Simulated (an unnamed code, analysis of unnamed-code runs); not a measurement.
Entries from a set of simulations; values are calculated unless marked as measured.

ΔSCF for N3V in C (Fd-3m). The cell holds 127 atoms: 124 C and 3 N. Cell: a = 10.052 Å, b = 10.052 Å, c = 10.052 Å, α = 60.0°, β = 60.0°, γ = 60.0°. It derives from C (space group Fd-3m). Nearest the centre at fractional (0.500, 0.500, 0.500): C85 at 1.64 Å, N78 at 1.68 Å, N84 at 1.69 Å, N54 at 1.69 Å, C108 at 2.49 Å, C79 at 2.49 Å, C114 at 2.49 Å, C116 at 2.49 Å. The calculation used plane-wave PAW DFT, PBEsol; Delta-SCF with one electron moved between two levels, relaxation of all atoms (and 4 further levels or steps) in the unnamed code and analysis of the unnamed code runs 0.2.0, with cutoff 420 eV, 1×1×1 k-mesh, smearing width 0.01 eV, host energy dense -246.668 eV/atom, host miss at planned k 0.068242 eV/atom, planned k 1x1x1 Gamma-centred, transition between two localised levels, KS gap 2.0069 eV, participation (15.7031, 3.9329), cell from the host's, relaxed in a run of its own in one of its runs. The zero-phonon energy (PBEsol) is 2.18 eV, the vertical absorption is 2.32 eV and the vertical emission is 2.03 eV. The Stokes shift is 0.28 eV, the ΔQ is 0.34 amu½ Å and the Huang–Rhys factor on the line (ground state) is 1.4. The phonon energy of the effective mode is 104 meV and the radiative lifetime is 102 ns. It took 13 runs, 4.7 min in all on 4 threads of Arm Neoverse V1, shared host (the runs of this entry). N3V at charge 0 has its zero-phonon energy at 2.18 eV under PBEsol, absorbs at 2.32 eV and emits at 2.03 eV. From the lower to the upper state's minimum the largest moves are 0.03 to 0.04 Å, by 4 C and 3 N atoms, 1.7 to 2.5 Å from the defect's centre. The run is spin-polarised, with a total moment of 1.00 μB a cell (absolute 1.05). One k-point samples the zone, so gaps and level spacings can miss the band edges. The program's warnings: band table not solved further, moment headroom below auto and near symmetry operation missed by atoms. The transition's oscillator strength, for one electron, is 0.02. Dipoles at one k-point of a small cell are rough, and the lifetime can be off by several times. Keep in mind: sampling at the zone centre alone can move energies of charged and open-shell states by tenths of an eV or more in cells of this size; PBEsol makes the gap too small and tends to spread out bound carriers.

[Hosts, paths, dates, database ids (printed as entryN), source tags and the programs' standing remarks are cut or masked in the printed files.]
